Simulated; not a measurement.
## Band extrema and thermoelectric coefficients of AlGaAs2 ([001] superlattice of 3 + 3 monolayers, cell built by hand)

Aim: where do the bands of AlGaAs2 ([001] superlattice of 3 + 3 monolayers, cell built by hand) have their extrema, how heavy are electrons and holes, and what Seebeck coefficient follows?

Main program and level: unnamed code; DFT r2SCAN, scalar-relativistic, plane waves, PAW; PAW set soft_1.

The structure was built from a prototype and need not be the compound's stable phase.

## (1) The structure

Symmetry: P-4m2, No. 115, tetragonal system. Conventional cell: a = 4.000 Å, b = 4.000 Å, c = 16.971 Å, α = 90.00°, β = 90.00°, γ = 90.00°. Nearest to Ga lie 4 As at 2.45 Å. As has 4 Ga at 2.45 Å nearest. Ga has 4 As at 2.45 Å nearest. As has 2 Al at 2.45 Å and 2 Ga at 2.45 Å nearest. Al has 4 As at 2.45 Å nearest. Nearest to As lie 4 Al at 2.45 Å. Farther neighbours are not listed.

## (2) A first look on a coarse mesh

A cheap first run: it tells metal from semiconductor and sets the mesh and the occupations of what follows.

File input.yaml:

```yaml
crystal:
  lattice:
    - [4.000103, 0.0, 0.0]
    - [0.0, 4.000103, 0.0]
    - [0.0, 0.0, 16.971]
  atoms:
    - { symbol: Ga, position: [0.0, 0.0, 0.833333] }
    - { symbol: As, position: [0.0, 0.5, 0.916667] }
    - { symbol: Ga, position: [0.5, 0.5, 0.0] }
    - { symbol: As, position: [0.5, 0.0, 0.083333] }
    - { symbol: Ga, position: [0.0, 0.0, 0.166667] }
    - { symbol: As, position: [0.0, 0.5, 0.25] }
    - { symbol: Al, position: [0.5, 0.5, 0.333333] }
    - { symbol: As, position: [0.5, 0.0, 0.416667] }
    - { symbol: Al, position: [0.0, 0.0, 0.5] }
    - { symbol: As, position: [0.0, 0.5, 0.583333] }
    - { symbol: Al, position: [0.5, 0.5, 0.666667] }
    - { symbol: As, position: [0.5, 0.0, 0.75] }
kpoints:
  mp_grid: { grid: [4, 4, 1] }
hamiltonian:
  xc: r2scan
  pseudopotentials: { kind: paw, paw: { folder: soft_1 } }
scf:
  occupations: { method: gaussian, width: 0.1 }
output:
  forces: true
  stress: true
  eigenvalues: true
```

Launch:

```bash
$ dft run input.yaml --threads 4 --pin off --max-ram 10240MiB --backend cpu --events-out ev --progress --plain --runs-dir out
```

Numbers of over 12 decimals in the logs are rounded to 6 here.

What it wrote:

```text
Engine: dft, x86_64-unknown-linux-gnu
Pseudopotentials: kind: paw
Pseudopotential: Ga, paw, valence charge 13, recommended cutoff 500 eV (meta_gga), soft_1/Ga.paw
Pseudopotential: As, paw, valence charge 15, recommended cutoff 500 eV (meta_gga), soft_1/As.paw
Pseudopotential: Al, paw, valence charge 3, recommended cutoff 500 eV (meta_gga), soft_1/Al.paw
Functional definition: r2SCAN
  parameter k0 = 0.174
  parameter k1 = 0.065
  parameter a1 = 4.9479
  exchange = r2scan_x(k0 = k0, k1 = k1, a1 = a1)
  correlation = r2scan_c
Crystal: 12 atoms, lattice volume = 271.550 Å³
Basis set: ecut = 500 eV, 6909 PW (Γ), exchange–correlation on 120×120×500 points (64 copies of the dense FFT grid, shifted against one another)
Bands: 83, of which v1, the nominal top of the filled ones, is band 69 counted from 1 (68 counted from 0)
Symmetry: 8 space group operations
Space group: P-4m2 (ITA 115), of the structure as read, at distance tolerance 6.5e-5 Å
k-points: 6 of 16
Non-local potential: Ga, projectors of the file, l = 0: 2, l = 1: 2, l = 2: 3, l = 3: 1
Non-local potential: As, projectors of the file, l = 0: 2, l = 1: 2, l = 2: 3, l = 3: 1
Non-local potential: Al, projectors of the file, l = 0: 2, l = 1: 2, l = 2: 1
PAW form: soft (Blöchl's): semilocal exchange-correlation on the pseudo side does not see the compensation charge
PAW frozen core: Ga, regenerated for the run's functional (the file was generated under x = pbe(κ = 0.804, μ = 0.219515), c = pbe(β = 0.066725))
PAW frozen core: As, regenerated for the run's functional (the file was generated under x = pbe(κ = 0.804, μ = 0.219515), c = pbe(β = 0.066725))
PAW frozen core: Al, regenerated for the run's functional (the file was generated under x = pbe(κ = 0.804, μ = 0.219515), c = pbe(β = 0.066725))
PAW one-centre angular grid: Ga, 590 points (default); XC on 160 Gauss nodes
PAW one-centre angular grid: As, 590 points (default); XC on 160 Gauss nodes
PAW one-centre angular grid: Al, 302 points (default); XC on 160 Gauss nodes
Initial density: superposition of atomic densities (chi_scale 0.1, normalization cell, long waves kept (reshape's long-wave potential 0.43 eV rms))
Initial wavefunctions: pseudopotential atomic-orbital guess
Functional: x = r2scan, c = r2scan; τ floored in thin density (d = 2e-4 eV/Å³)
SCF iter   1: F=—  HF=-42186.021644 eV  |F-HF|=—  |Δ(HF+E_count)|=         —  Δρ=4.63e-2  dr2=4.96e0  dr2_τ=5.23e-2  ethr=3.10e-3  ⟨swp⟩=6.2  Hψ=1948  notcnv=0
preconditioner: auto → Resta (q_TF=auto, 2.437 Å⁻¹)  ε∞=3.1  [insulator: Δε(μ)=1.503 eV  Ē_g=13.681 eV  σ=0.100 eV  W_gap=1.00  n_scr=76 (ndim 8)  ℏωp=19.9 eV  f_vac=0.000  D(μ)=0.00/eV (n_scr^D=0)  ε∞_Penn≈3.1]
SCF iter   2: F=—  HF=-42185.778793 eV  |F-HF|=—  |Δ(HF+E_count)|=   2.43e-1  Δρ=2.55e-2  dr2=1.38e0  dr2_τ=8.31e-3  ethr=3.10e-3  ⟨swp⟩=2.5  Hψ=626  notcnv=0  defer=46
SCF iter   3: F=—  HF=-42185.891849 eV  |F-HF|=—  |Δ(HF+E_count)|=   1.13e-1  Δρ=7.77e-3  dr2=6.32e-1  dr2_τ=1.86e-3  ethr=9.98e-4  ⟨swp⟩=4.3  Hψ=979  notcnv=0  defer=40
automatic band count: iteration 3 solves 82 bands in place of 83: the levels show a gap, and the empty bands left out lie too high to hold charge; the band table lists the bands solved (type scf.n_extra_bands for more)
SCF iter   4: F=—  HF=-42185.800353 eV  |F-HF|=—  |Δ(HF+E_count)|=   9.15e-2  Δρ=2.40e-3  dr2=1.27e-2  dr2_τ=1.20e-4  ethr=4.58e-4  ⟨swp⟩=2.8  Hψ=812  notcnv=0  defer=34
automatic band count: iteration 4 solves 81 bands in place of 82: the levels show a gap, and the empty bands left out lie too high to hold charge; the band table lists the bands solved (type scf.n_extra_bands for more)
SCF iter   5: F=—  HF=-42185.805843 eV  |F-HF|=—  |Δ(HF+E_count)|=   5.49e-3  Δρ=6.85e-4  dr2=2.56e-3  dr2_τ=3.77e-5  ethr=9.19e-6  ⟨swp⟩=2.0  Hψ=840  notcnv=0  defer=28
automatic band count: iteration 5 solves 80 bands in place of 81: the levels show a gap, and the empty bands left out lie too high to hold charge; the band table lists the bands solved (type scf.n_extra_bands for more)
SCF iter   6: F=—  HF=-42185.804007 eV  |F-HF|=—  |Δ(HF+E_count)|=   1.84e-3  Δρ=2.05e-4  dr2=6.40e-5  dr2_τ=1.79e-6  ethr=1.86e-6  ⟨swp⟩=2.0  Hψ=806  notcnv=0  defer=28
SCF iter   7: F=—  HF=-42185.804023 eV  |F-HF|=—  |Δ(HF+E_count)|=   1.62e-5  Δρ=7.48e-5  dr2=1.30e-5  dr2_τ=2.00e-7  ethr=4.64e-8  ⟨swp⟩=2.0  Hψ=814  notcnv=0  defer=28
SCF iter   8: F=—  HF=-42185.804023 eV  |F-HF|=—  |Δ(HF+E_count)|=   2.60e-7  Δρ=4.42e-5  dr2=4.97e-6  dr2_τ=4.45e-8  ethr=9.43e-9  ⟨swp⟩=2.0  Hψ=866  notcnv=0  defer=28
SCF iter   9: F=—  HF=-42185.804021 eV  |F-HF|=—  |Δ(HF+E_count)|=   2.17e-6  Δρ=1.12e-5  dr2=3.65e-7  dr2_τ=2.46e-9  ethr=3.60e-9  ⟨swp⟩=2.0  Hψ=686  notcnv=0  defer=28
SCF iter  10: F=-42185.804021 eV  HF=-42185.804021 eV  |F-HF|=9.84e-9  |Δ(HF+E_count)|=   6.31e-9  Δρ=2.39e-6  dr2=1.87e-8  dr2_τ=1.23e-10  ethr=7.25e-11  ⟨swp⟩=12.2  Hψ=2191  notcnv=0
SCF 1 converged in 10 iterations: F = -42185.804021 eV  dr2 = 1.87e-8
  greatest PAW one-centre occupation: 0.999 electrons in one spin orbital (limit 2), on the As atom at site 3 (counted from 0), in its partial waves of l = 2
SCF converged after 10 iterations
Free energy (F): -42185.804021 eV
Harris-Foulkes:  -42185.804021 eV  (|F-HF|=9.84e-9)
Internal energy: -42185.804021 eV  (E = F + TS)
E sigma→0 (E₀):  -42185.804021 eV
Fermi energy:    7.674923 eV
--- Per-component energies (eV) ---
  E_band       = -1878.266293
  E_kinetic    = 992.034363
  E_local      = -22142.708690  (includes V_loc(G=0)·N_el)
  E_nonlocal   = -2603.252468
  E_hartree    = 12298.191937
  E_xc         = -676.274311
  E_vxc        = -739.234954  (∫ρ·V_xc dr)
  E_paw        = -19593.295700  (= ΣΔE_a)
  E_vpaw       = -2018.628183  (= ΣTr[D̂ρ^β])
  E_aug_tail   = 0.000213  (compensation charges beyond the density's cutoff)
  E_vtau       = 37.139728  (kinetic-family band-sum trace: ∫τ·v_τ [+ j·A + Jᵃ·Aᵃ] dr)
  E_ewald      = -10449.615479
  E_core_change = -10.883886  (= ΣΔE_core)
  E_smearing   = -0.000000  (= −TS)
  E_closure    = -0.000000  (closes the sum)
  Σ components = -42185.804021   (vs F -42185.804021, Δ=0.00e0)
--- Forces (eV/Å), atoms counted from 1 ---
  atom   1  Ga     0.00000000     0.00000000     0.04750591
  atom   2  As     0.00000000     0.00000000     0.00887294
  atom   3  Ga     0.00000000     0.00000000    -0.00000000
  atom   4  As     0.00000000     0.00000000    -0.00887294
  atom   5  Ga     0.00000000     0.00000000    -0.04750591
  atom   6  As    -0.00000000     0.00000000     0.05135743
  atom   7  Al    -0.00000000     0.00000000    -0.04712983
  atom   8  As    -0.00000000     0.00000000    -0.00808815
  atom   9  Al    -0.00000000     0.00000000     0.00000000
  atom  10  As    -0.00000000     0.00000000     0.00808815
  atom  11  Al    -0.00000000     0.00000000     0.04712983
  atom  12  As     0.00000000     0.00000000    -0.05135743
  max |Σ_I F_I| component: 3.61e-16 eV/Å
--- Stress (GPa, compression-positive) ---
        0.964849       0.000000       0.000000
        0.000000       0.964849       0.000000
        0.000000       0.000000       0.030653
  P = ⅓ Tr σ = 0.6535 GPa (6.535 kbar)
--- Band table (eV; the first three rows and the last of 6) ---
  k-point 0: bands = [... 65 lower, 5.8861, 6.8024, 6.8353, 6.8353, 8.5119, 8.5199, 8.9042, 8.9819, ... 7 higher]
  k-point 1: bands = [... 65 lower, 5.9819, 6.1038, 6.1200, 6.6076, 9.1554, 9.2237, 9.2716, 9.7342, ... 7 higher]
  k-point 2: bands = [... 65 lower, 5.7106, 5.7828, 5.8454, 5.8478, 8.9962, 9.2286, 9.3568, 9.7345, ... 7 higher]
  k-point 5: bands = [... 65 lower, 4.2862, 4.2862, 4.2886, 4.2983, 8.5394, 8.5394, 8.9346, 9.2696, ... 7 higher]
```

It took 23 s on 4 threads of Intel Xeon at 2.50GHz (Skylake/Cascade Lake), shared host; peak memory 1.1 GiB.

A gap read on the k-mesh alone can miss the band edges.

This step gave:

```
free energy                         : -42185.8040 eV
pressure                            : 0.6535 GPa
energy per atom                     : -3515.4837 eV
volume per atom                     : 22.63 Å³/atom
VBM k                               : 0, 0, 0
CBM k                               : 0, 0, 0
gap on the ground-state mesh        : 1.677 eV
direct gap on the ground-state mesh : 1.677 eV
```

Force by atom:

```csv
atom,x (eV/Å),y (eV/Å),z (eV/Å),size
Ga1,0.0000,0.0000,0.0475,0.0475
As2,0.0000,0.0000,0.0089,0.0089
Ga3,0.0000,0.0000,0.0000,0.0000
As4,0.0000,0.0000,-0.0089,0.0089
Ga5,0.0000,0.0000,-0.0475,0.0475
As6,0.0000,0.0000,0.0514,0.0514
Al7,0.0000,0.0000,-0.0471,0.0471
As8,0.0000,0.0000,-0.0081,0.0081
Al9,0.0000,0.0000,0.0000,0.0000
As10,0.0000,0.0000,0.0081,0.0081
Al11,0.0000,0.0000,0.0471,0.0471
As12,0.0000,0.0000,-0.0514,0.0514
```

The cell starts near rest (0.7 GPa), and the mesh shows a gap of 1.68 eV.

(Part 1 of 4 ends here.)

[Launcher and loader lines and one remark on files are left out of these logs.]

[Logs are printed without paths, hosts, clocks, repeated set-up lines and the standing remarks that a program may print on its own settings, such as how far it seeks lower states.]

[Hosts, paths, dates, database ids (printed as entryN), source tags and the programs' standing remarks are cut or masked in the printed files.]
